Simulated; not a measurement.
## Simulated STM of Ni(110)-(2x1)-S added row

Wanted: filled- and empty-state images of Ni(110)-(2x1)-S added row.

Calculated with an electronic-structure code; plane-wave DFT, LDA, built-in PAW, in the first sound run; inputs show where later runs differ.

### Step 1. Starting point

The cell holds 10 atoms: 9 Ni and 1 S. Cell: a = 3.520 Å, b = 4.978 Å, c = 22.878 Å, α = 90.0°, β = 90.0°, γ = 90.0°. Vacuum lies along c.

### Step 2. Relaxation

The structure is relaxed first, because levels and dipoles at a surface follow the positions of the outer atoms.

File input.yaml:

```yaml
crystal:
  lattice:
    - [3.52, 0.0, 0.0]
    - [0.0, 4.9780317396, 0.0]
    - [0.0, 0.0, 22.8780317396]
  atoms:
    - { symbol: Ni, position: [0.0, 0.0, 0.371535458], spin: 0.7 }
    - { symbol: Ni, position: [0.0, 0.5, 0.371535458], spin: 0.7 }
    - { symbol: Ni, position: [0.5, 0.25, 0.4259329669], spin: 0.7 }
    - { symbol: Ni, position: [0.5, 0.75, 0.4259329669], spin: 0.7 }
    - { symbol: Ni, position: [0.0, 0.0, 0.4803304758], spin: 0.7 }
    - { symbol: Ni, position: [0.0, 0.5, 0.4803304758], spin: 0.7 }
    - { symbol: Ni, position: [0.5, 0.25, 0.5347279846], spin: 0.7 }
    - { symbol: Ni, position: [0.5, 0.75, 0.5347279846], spin: 0.7 }
    - { symbol: Ni, position: [0.0, 0.0, 0.5891254935], spin: 0.7 }
    - { symbol: S, position: [0.5, 0.0, 0.628464542] }
magnetization:
  spin_polarized: true
kpoints:
  mp_grid: { grid: [8, 6, 1] }
hamiltonian:
  xc: lda
scf:
  occupations: { method: fermi_dirac, width: 0.1 }
  convergence: { dr2_threshold: 1.0e-08 }
efield:
  axis: 3
  dipole_correction: true
  ramp_position: 0.97
  ramp_width: 0.06
relax:
  f_tol: 0.015
  max_steps: 90
  constraints: [{ sites: [0, 1, 2, 3] }]
output:
  write_potential: true
  write_density: true
  volumetric_format: npy
```

Launch:

```
$ dft run input.yaml --threads 4 --pin off --max-ram 6144MiB --backend cpu --events-out ev --progress --plain --runs-dir out
```

Numbers of over 12 decimals in the logs are rounded to 6 here.

Output:

```text
Engine: dft, aarch64-unknown-linux-gnu
Pseudopotentials: kind: paw
Pseudopotential: Ni, paw, valence charge 18, recommended cutoff 420 eV (normal), Ni.paw
Pseudopotential: S, paw, valence charge 6, recommended cutoff 420 eV (normal), S.paw
Functional definition: SPW92
  exchange = slater_x
  correlation = pw_c
Crystal: 10 atoms, lattice volume = 400.884 Å³
Basis set: ecut = 420 eV, 7839 PW (Γ)
Bands: 105, of which v1, the nominal top of the filled ones, is band 84 counted from 1 (83 counted from 0)
Symmetry: 4 space group operations
k-points: 20 of 48
Non-local potential: Ni, projectors of the file, l = 0: 3, l = 1: 2, l = 2: 3, l = 3: 1
Non-local potential: S, projectors of the file, l = 0: 2, l = 1: 2, l = 2: 2
PAW form: soft (Blöchl's): semilocal exchange-correlation on the pseudo side does not see the compensation charge
PAW frozen core: Ni, regenerated for the run's functional, and the local potential with it (the file was generated under x = pbe(κ = 0.804, μ = 0.219515), c = pbe(β = 0.066725))
PAW frozen core: S, regenerated for the run's functional, and the local potential with it (the file was generated under x = pbe(κ = 0.804, μ = 0.219515), c = pbe(β = 0.066725))
PAW one-centre angular grid: Ni, 590 points (default); XC on 64 Gauss nodes
PAW one-centre angular grid: S, 110 points (default); XC on 64 Gauss nodes
Initial density: superposition of atomic densities (neutral atoms: chi_scale 0, normalization atom)
Starting moments: Σ|m| = 6.3 μB on 9 of 10 sites
Initial wavefunctions: pseudopotential atomic-orbital guess
Functional: x = slater, c = lda
SCF iter   1: F=—  HF=-52815.955324 eV  |F-HF|=—  |Δ(HF+E_count)|=         —  Δρ=2.34e-2 (↑1.83e-2 ↓2.34e-2)  dr2=1.26e1  dr2_m=3.89e-1  M=6.357 μB ∫|m|=6.610 μB  β_m=1.00  ethr=3.10e-3  p=0.000 e·Å  D=1.68e-6 V/Å  ΔV_dip=-0.00 eV  dr2_dipole=2.96e-1  V_vac-E_F(+/−)=7.20/7.20 eV  ⟨swp⟩=10.9  Hψ=22362  notcnv=0  defer=150
Mixer restart at iter 1: flushing history
efield: sawtooth ramp at fractional position 0.9700 (set: `efield.ramp_position`, or a place that a band, a saddle search or an elastic batch's reference lends), width 0.0600; the density the first Hamiltonian is built on has a dipole p = 0.000 e·Å; the dipole correction subtracts the counter field D = 1.68e-6 V/Å, which shifts the + side's vacuum level by -0.00 eV against the − side's; the planar-averaged density in the ramp window peaks in size at 7.7e-6 e/Å³
preconditioner: auto → LDOS  [metal: Δε(μ)=0.016 eV  Ē_g=7.070 eV  σ=0.100 eV  W_gap=0.04  n_scr=96 (ndim 8)  ℏωp=18.2 eV  f_vac=0.636  D(μ)=18.73/eV (n_scr^D=166)]
spin=Collinear: LDOS preconditioning applied to the charge; magnetization (m = ρ↑ − ρ↓) channel mixes plain (no charge-response kernel on spin).
SCF iter   2: F=—  HF=-52816.879255 eV  |F-HF|=—  |Δ(HF+E_count)|=   9.24e-1  Δρ=1.45e-2 (↑1.45e-2 ↓1.24e-2)  dr2=3.21e0  dr2_m=1.27e-2  M=6.290 μB ∫|m|=6.723 μB  β_m=0.32  ethr=3.10e-3  p=-0.001 e·Å  D=-6.03e-4 V/Å  ΔV_dip=0.01 eV  dr2_dipole=4.91e-2  V_vac-E_F(+/−)=6.31/6.29 eV  ⟨swp⟩=3.2  Hψ=7272  notcnv=0  defer=281
density mixer auto → msr1: a metal under ldos (density of states about μ 3.39 of a free-electron gas's, 96 screened modes)
SCF iter   3: F=—  HF=-52820.732559 eV  |F-HF|=—  |Δ(HF+E_count)|=    3.85e0  Δρ=6.35e-3 (↑6.35e-3 ↓5.06e-3)  dr2=5.46e-1  dr2_m=1.54e-2  M=6.306 μB ∫|m|=6.757 μB  β_m=0.42  ethr=1.91e-3  p=-0.008 e·Å  D=-3.51e-3 V/Å  ΔV_dip=0.08 eV  dr2_dipole=5.75e-3  V_vac-E_F(+/−)=5.83/5.75 eV  ⟨swp⟩=2.7  Hψ=6856  notcnv=0  defer=306
SCF iter   4: F=—  HF=-52824.006679 eV  |F-HF|=—  |Δ(HF+E_count)|=    3.27e0  Δρ=5.12e-3 (↑4.19e-3 ↓5.12e-3)  dr2=2.18e-1  dr2_m=2.33e-2  M=6.184 μB ∫|m|=6.703 μB  β_m=0.71  ethr=3.25e-4  p=-0.014 e·Å  D=-6.25e-3 V/Å  ΔV_dip=0.14 eV  dr2_dipole=1.75e-2  V_vac-E_F(+/−)=5.41/5.26 eV  ⟨swp⟩=2.8  Hψ=6938  notcnv=0  defer=309
SCF iter   5: F=—  HF=-52825.207383 eV  |F-HF|=—  |Δ(HF+E_count)|=         —  Δρ=8.51e-3 (↑6.55e-3 ↓8.51e-3)  dr2=7.93e-2  dr2_m=1.83e-1  M=5.463 μB ∫|m|=5.987 μB  β_m=0.71  ethr=1.30e-4  p=-0.038 e·Å  D=-1.72e-2 V/Å  ΔV_dip=0.39 eV  dr2_dipole=1.39e-3  V_vac-E_F(+/−)=5.42/5.03 eV  ⟨swp⟩=2.5  Hψ=8611  notcnv=0  defer=326
SCF iter   6: F=—  HF=-52825.218569 eV  |F-HF|=—  |Δ(HF+E_count)|=   1.12e-2  Δρ=4.52e-3 (↑2.94e-3 ↓4.52e-3)  dr2=3.25e-2  dr2_m=4.14e-2  M=5.267 μB ∫|m|=5.768 μB  β_m=0.86  ethr=4.72e-5  p=-0.039 e·Å  D=-1.75e-2 V/Å  ΔV_dip=0.40 eV  dr2_dipole=7.14e-4  V_vac-E_F(+/−)=5.41/5.01 eV  ⟨swp⟩=2.1  Hψ=7130  notcnv=0  defer=333
SCF iter   7: F=—  HF=-52825.241617 eV  |F-HF|=—  |Δ(HF+E_count)|=   2.30e-2  Δρ=4.93e-3 (↑2.42e-3 ↓4.93e-3)  dr2=1.19e-1  dr2_m=8.43e-3  M=5.264 μB ∫|m|=5.747 μB  β_m=0.68  ethr=1.93e-5  p=-0.048 e·Å  D=-2.18e-2 V/Å  ΔV_dip=0.50 eV  dr2_dipole=1.04e-3  V_vac-E_F(+/−)=5.40/4.90 eV  ⟨swp⟩=2.8  Hψ=8641  notcnv=0  defer=331
SCF iter   8: F=—  HF=-52825.209283 eV  |F-HF|=—  |Δ(HF+E_count)|=   3.23e-2  Δρ=8.34e-4 (↑8.34e-4 ↓7.72e-4)  dr2=6.32e-3  dr2_m=1.38e-4  M=5.218 μB ∫|m|=5.695 μB  β_m=0.53  ethr=1.93e-5  p=-0.045 e·Å  D=-2.01e-2 V/Å  ΔV_dip=0.46 eV  dr2_dipole=5.30e-5  V_vac-E_F(+/−)=5.39/4.93 eV  ⟨swp⟩=2.2  Hψ=7862  notcnv=0  defer=330
SCF iter   9: F=—  HF=-52825.207236 eV  |F-HF|=—  |Δ(HF+E_count)|=   2.05e-3  Δρ=2.38e-4 (↑1.19e-4 ↓2.38e-4)  dr2=9.77e-5  dr2_m=1.04e-4  M=5.215 μB ∫|m|=5.693 μB  β_m=0.68  ethr=3.76e-6  p=-0.045 e·Å  D=-2.03e-2 V/Å  ΔV_dip=0.46 eV  dr2_dipole=1.82e-6  V_vac-E_F(+/−)=5.39/4.92 eV  ⟨swp⟩=2.5  Hψ=6921  notcnv=0  defer=326
SCF iter  10: F=—  HF=-52825.207316 eV  |F-HF|=—  |Δ(HF+E_count)|=   7.97e-5  Δρ=1.16e-4 (↑7.36e-5 ↓1.16e-4)  dr2=6.23e-5  dr2_m=1.37e-5  M=5.219 μB ∫|m|=5.696 μB  β_m=0.77  ethr=5.81e-8  p=-0.045 e·Å  D=-2.04e-2 V/Å  ΔV_dip=0.47 eV  dr2_dipole=2.70e-7  V_vac-E_F(+/−)=5.39/4.92 eV  ⟨swp⟩=3.0  Hψ=8506  notcnv=0  defer=326
SCF iter  11: F=—  HF=-52825.207351 eV  |F-HF|=—  |Δ(HF+E_count)|=   3.52e-5  Δρ=7.06e-5 (↑5.05e-5 ↓7.06e-5)  dr2=4.05e-5  dr2_m=1.05e-6  M=5.221 μB ∫|m|=5.698 μB  β_m=0.61  ethr=3.71e-8  p=-0.045 e·Å  D=-2.04e-2 V/Å  ΔV_dip=0.47 eV  dr2_dipole=9.61e-8  V_vac-E_F(+/−)=5.38/4.92 eV  ⟨swp⟩=2.1  Hψ=7613  notcnv=0  defer=326
SCF iter  12: F=—  HF=-52825.207344 eV  |F-HF|=—  |Δ(HF+E_count)|=   6.57e-6  Δρ=1.15e-5 (↑1.08e-5 ↓1.15e-5)  dr2=8.42e-7  dr2_m=2.41e-7  M=5.221 μB ∫|m|=5.698 μB  β_m=0.60  ethr=2.41e-8  p=-0.045 e·Å  D=-2.04e-2 V/Å  ΔV_dip=0.47 eV  dr2_dipole=9.05e-8  V_vac-E_F(+/−)=5.38/4.92 eV  ⟨swp⟩=2.0  Hψ=7133  notcnv=0  defer=326
[...]
SCF iter   5: F=—  HF=-52825.683704 eV  |F-HF|=—  |Δ(HF+E_count)|=   4.70e-5  Δρ=5.08e-5 (↑5.08e-5 ↓3.82e-5)  dr2=1.87e-5  dr2_m=4.20e-6  M=4.555 μB ∫|m|=4.977 μB  β_m=0.58  ethr=7.81e-8  p=-0.040 e·Å  D=-1.79e-2 V/Å  ΔV_dip=0.41 eV  dr2_dipole=2.82e-7  V_vac-E_F(+/−)=5.24/4.83 eV  ⟨swp⟩=2.1  Hψ=6841  notcnv=0  defer=319
SCF iter   6: F=—  HF=-52825.683726 eV  |F-HF|=—  |Δ(HF+E_count)|=   2.19e-5  Δρ=3.33e-5 (↑2.39e-5 ↓3.33e-5)  dr2=1.11e-5  dr2_m=2.18e-6  M=4.557 μB ∫|m|=4.980 μB  β_m=0.55  ethr=1.11e-8  p=-0.040 e·Å  D=-1.79e-2 V/Å  ΔV_dip=0.41 eV  dr2_dipole=1.98e-6  V_vac-E_F(+/−)=5.24/4.83 eV  ⟨swp⟩=2.0  Hψ=5969  notcnv=0  defer=319
SCF iter   7: F=—  HF=-52825.683729 eV  |F-HF|=—  |Δ(HF+E_count)|=   3.37e-6  Δρ=2.00e-5 (↑2.00e-5 ↓1.81e-5)  dr2=3.27e-6  dr2_m=1.07e-6  M=4.559 μB ∫|m|=4.981 μB  β_m=0.77  ethr=6.60e-9  p=-0.040 e·Å  D=-1.79e-2 V/Å  ΔV_dip=0.41 eV  dr2_dipole=7.40e-7  V_vac-E_F(+/−)=5.24/4.83 eV  ⟨swp⟩=2.0  Hψ=5483  notcnv=0  defer=319
SCF iter   8: F=—  HF=-52825.683731 eV  |F-HF|=—  |Δ(HF+E_count)|=   1.87e-6  Δρ=1.98e-5 (↑1.80e-5 ↓1.98e-5)  dr2=3.39e-6  dr2_m=1.27e-7  M=4.560 μB ∫|m|=4.983 μB  β_m=0.62  ethr=1.95e-9  p=-0.040 e·Å  D=-1.79e-2 V/Å  ΔV_dip=0.41 eV  dr2_dipole=6.49e-8  V_vac-E_F(+/−)=5.24/4.83 eV  ⟨swp⟩=2.2  Hψ=7372  notcnv=0  defer=319
SCF iter   9: F=—  HF=-52825.683731 eV  |F-HF|=—  |Δ(HF+E_count)|=   5.37e-7  Δρ=5.38e-6 (↑5.38e-6 ↓4.38e-6)  dr2=4.02e-7  dr2_m=3.61e-8  M=4.560 μB ∫|m|=4.983 μB  β_m=0.59  ethr=1.95e-9  p=-0.040 e·Å  D=-1.79e-2 V/Å  ΔV_dip=0.41 eV  dr2_dipole=5.38e-8  V_vac-E_F(+/−)=5.24/4.83 eV  ⟨swp⟩=2.2  Hψ=6734  notcnv=0  defer=319
SCF iter  10: F=—  HF=-52825.683731 eV  |F-HF|=—  |Δ(HF+E_count)|=   1.86e-8  Δρ=2.40e-6 (↑1.87e-6 ↓2.40e-6)  dr2=2.99e-8  dr2_m=9.64e-9  M=4.560 μB ∫|m|=4.983 μB  β_m=0.60  ethr=2.39e-10  p=-0.040 e·Å  D=-1.79e-2 V/Å  ΔV_dip=0.41 eV  dr2_dipole=3.89e-9  V_vac-E_F(+/−)=5.24/4.83 eV  ⟨swp⟩=2.1  Hψ=6103  notcnv=0  defer=319
SCF iter  11: F=—  HF=-52825.683731 eV  |F-HF|=—  |Δ(HF+E_count)|=   1.82e-8  Δρ=8.30e-7 (↑8.30e-7 ↓6.41e-7)  dr2=4.98e-9  dr2_m=1.36e-9  M=4.560 μB ∫|m|=4.983 μB  β_m=0.62  ethr=1.78e-11  p=-0.040 e·Å  D=-1.79e-2 V/Å  ΔV_dip=0.41 eV  dr2_dipole=6.14e-10  V_vac-E_F(+/−)=5.24/4.83 eV  ⟨swp⟩=2.3  Hψ=7117  notcnv=0  defer=319
SCF iter  12: F=—  HF=-52825.683731 eV  |F-HF|=—  |Δ(HF+E_count)|=   1.19e-8  Δρ=1.47e-6 (↑3.13e-7 ↓1.47e-6)  dr2=1.11e-8  dr2_m=1.48e-9  M=4.560 μB ∫|m|=4.983 μB  β_m=0.62  ethr=2.96e-12  p=-0.040 e·Å  D=-1.79e-2 V/Å  ΔV_dip=0.41 eV  dr2_dipole=1.37e-10  V_vac-E_F(+/−)=5.24/4.83 eV  ⟨swp⟩=2.4  Hψ=6816  notcnv=0  defer=319
SCF iter  13: F=-52825.683731 eV  HF=-52825.683731 eV  |F-HF|=3.76e-9  |Δ(HF+E_count)|=   4.21e-9  Δρ=7.80e-7 (↑2.52e-7 ↓7.80e-7)  dr2=4.42e-9  dr2_m=3.49e-10  M=4.560 μB ∫|m|=4.983 μB  ethr=2.96e-12  p=-0.040 e·Å  D=-1.79e-2 V/Å  ΔV_dip=0.41 eV  dr2_dipole=3.40e-10  V_vac-E_F(+/−)=5.24/4.83 eV  ⟨swp⟩=6.8  Hψ=24221  notcnv=0
SCF 5 converged in 13 iterations: F = -52825.683731 eV  dr2 = 4.42e-9
relax step   5: F+E_penalty+E_count = -52825.68373072 eV  Δ(F+E_penalty+E_count) = -3.584e-3 eV  max|allowed force component| = 1.485e-2 eV/Å  Δτ_max = 0.0223 Å  (13 SCF iters, accepted)
NSCF: frozen V_eff on 20 k-points
the band table was solved once a step of the walk had ended and its energy, with any forces and stress, was formed, with the checks that follow a solve (22041 applications of the Hamiltonian). They found nothing against the state; the energy, forces and stress were not computed again (output.eigenvalues in the input reference)
WARN: The output density's exchange-correlation potential varies sharply where the density is thin. Do not read a vacuum level from v_tot or v_xc, or from such a field of the output density. On a cell that repeats whose density bears no net charge and no dipole along the vacuum's axis use v_es (v_loc + v_h of the components); under efield.dipole_correction with no amplitude use v_es + v_field, which holds any externa [...]
SCF converged after 13 iterations
Magnetization: 4.5604 μB (86.2802 up, 81.7198 down)
Absolute magnetization: 4.9871 μB (∫|ρ↑−ρ↓|, with the PAW one-centre terms)
Spin contamination: 0.0799 ħ² per cell (⟨S²⟩ above its minimum at these occupations)
Per-site moments (μB) at R_I (Å): [(0.702490, 0.944263), (0.763128, 0.999439), (0.603047, 0.980278), (0.603047, 0.980278), (0.589922, 0.933631), (0.606991, 0.999439), (0.352172, 0.939683), (0.352172, 0.939683), (0.099128, 0.824386), (0.015183, 0.824386)]
Free energy (F): -52825.683731 eV
Harris-Foulkes:  -52825.683731 eV  (|F-HF|=3.76e-9)
Internal energy: -52825.120408 eV  (E = F + TS)
E sigma→0 (E₀):  -52825.402069 eV
Entropy (-TS):   -0.563323 eV (-56.332 meV/atom)
Fermi energy:    1.085244 eV
Dipole field:    D = -0.017854 V/Å  (p = -0.039555 e·Å, saw-weighted, corrected)
Work function:   Φ+ = 5.2355 eV   Φ− = 4.8270 eV
Levels:          The Fermi level and band energies are counted from a zero that moves with the ramp; work functions are not
--- Per-component energies (eV) ---
  E_band       = -5311.604614
  E_kinetic    = 2658.654469
  E_local      = -346160.610442  (includes V_loc(G=0)·N_el)
  E_nonlocal   = 5792.801356
  E_hartree    = 169110.446197
  E_xc         = -852.420423
  E_vxc        = -1066.556855  (∫ρ·V_xc dr)
  E_paw        = -14647.556944  (= ΣΔE_a)
  E_vpaw       = -4754.679616  (= ΣTr[D̂ρ^β])
  E_aug_tail   = 0.004026  (compensation charges beyond the density's cutoff)
  E_efield     = 0.000353  (sawtooth field / dipole correction)
  E_vefield    = -2.121397  (∫n·V_field dr)
  E_ewald      = 131269.500719
  E_core_change = 4.060282  (= ΣΔE_core)
  E_smearing   = -0.563323  (= −TS)
  E_closure    = 0.000000  (closes the sum)
  Σ components = -52825.683731   (vs F -52825.683731, Δ=0.00e0)
--- Forces (eV/Å), atoms counted from 1 ---
  atom   1  Ni     0.00000000     0.00000000     0.58251172
  atom   2  Ni     0.00000000     0.00000000     1.14797946
  atom   3  Ni     0.00000000     0.18112204    -0.87304059
  atom   4  Ni     0.00000000    -0.18112204    -0.87304059
  atom   5  Ni     0.00000000     0.00000000     0.00739377
  atom   6  Ni     0.00000000     0.00000000    -0.00045307
  atom   7  Ni     0.00000000    -0.01484675     0.00315792
  atom   8  Ni     0.00000000     0.01484675     0.00315792
  atom   9  Ni     0.00000000     0.00000000     0.00121223
  atom  10  S      0.00000000     0.00000000     0.00080647
  max |Σ_I F_I| component: 3.15e-4 eV/Å
--- Band table (eV; the first three rows and the last of 40) ---
  k-point 0 ↑: bands = [... 80 lower, 0.5282, 0.5430, 0.6766, 0.7981, 0.9213, 1.0165, 1.8053, 2.1550, ... 17 higher]
  k-point 1 ↑: bands = [... 80 lower, 0.5116, 0.5320, 0.6205, 0.7440, 0.7711, 0.9926, 1.1966, 1.9567, ... 17 higher]
  k-point 2 ↑: bands = [... 80 lower, 0.3896, 0.4642, 0.5213, 0.5653, 0.6227, 0.7724, 0.8696, 1.6254, ... 17 higher]
  k-point 19 ↓: bands = [... 80 lower, 0.8316, 0.9782, 0.9888, 1.0860, 1.3750, 1.4263, 1.6542, 1.6776, ... 17 higher]
--- Relaxed structure (5 steps of the walk, 5 accepted, 0 SCFs on fresh bases) ---
  F+E_penalty+E_count = -52825.68373072 eV   max|allowed force component| = 1.485e-2 eV/Å
  atoms:
    - { symbol: Ni, position: [0.0, 0.0, 0.371535458] }
    - { symbol: Ni, position: [0.0, 0.5, 0.371535458] }
    - { symbol: Ni, position: [0.5, 0.25, 0.4259329669] }
    - { symbol: Ni, position: [0.5, 0.750000, 0.4259329669] }
    - { symbol: Ni, position: [0.0, 0.0, 0.471593] }
    - { symbol: Ni, position: [0.0, 0.5, 0.477440] }
    - { symbol: Ni, position: [0.5, 0.258795, 0.529789] }
    - { symbol: Ni, position: [0.5, 0.741205, 0.529789] }
    - { symbol: Ni, position: [0.0, 0.0, 0.570524] }
    - { symbol: S, position: [0.5, 0.0, 0.611909] }
```

Wall time 6.8 min (4 threads of Arm Neoverse V1, shared host); peak memory 1.8 GiB; 27 min of CPU time.

Step by step:

```csv
step,energy less that of the first step (eV),largest force component (eV/Å)
1,0.0000,1.6697
2,-0.2661,1.0639
3,-0.4527,0.3111
4,-0.4728,0.2736
5,-0.4764,0.0148
```

Forces are held to the 4 operations that the run works with; a distortion that breaks them can't arise in this run.

The atoms that moved most (Å):

```csv
atom,dx,dy,dz,length
Ni9,0.000,0.000,-0.426,0.426
S10,0.000,0.000,-0.379,0.379
Ni5,0.000,0.000,-0.200,0.200
Ni7,0.000,0.044,-0.113,0.121
Ni8,0.000,-0.044,-0.113,0.121
Ni6,0.000,0.000,-0.066,0.066
```

This step gave:

```
energy at zero smearing        : -52825.4021 eV
total moment                   : 4.560 μB
work function, upper face      : 5.236 eV
work function, lower face      : 4.827 eV
dipole along the normal        : -0.03955 e·Å
step between the vacuum levels : 0.4085 eV
```

Site moment by atom:

```csv
atom,site moment (μB)
Ni1,0.702
Ni2,0.763
Ni3,0.603
Ni4,0.603
Ni5,0.590
Ni6,0.607
Ni7,0.352
Ni8,0.352
Ni9,0.099
S10,0.015
```

The relaxation took 5 steps and lowered the energy by 0.48 eV; the largest force on the free atoms ends at 0.015 eV/Å.

The work function of the upper face is 5.24 eV.

[end of part 1 of 3]

[Logs are printed without paths, hosts, clocks, repeated set-up lines and the standing remarks that a program may print on its own settings, such as how far it seeks lower states.]

[Hosts, paths, dates, database ids (printed as entryN), source tags and the programs' standing remarks are cut or masked in the printed files.]
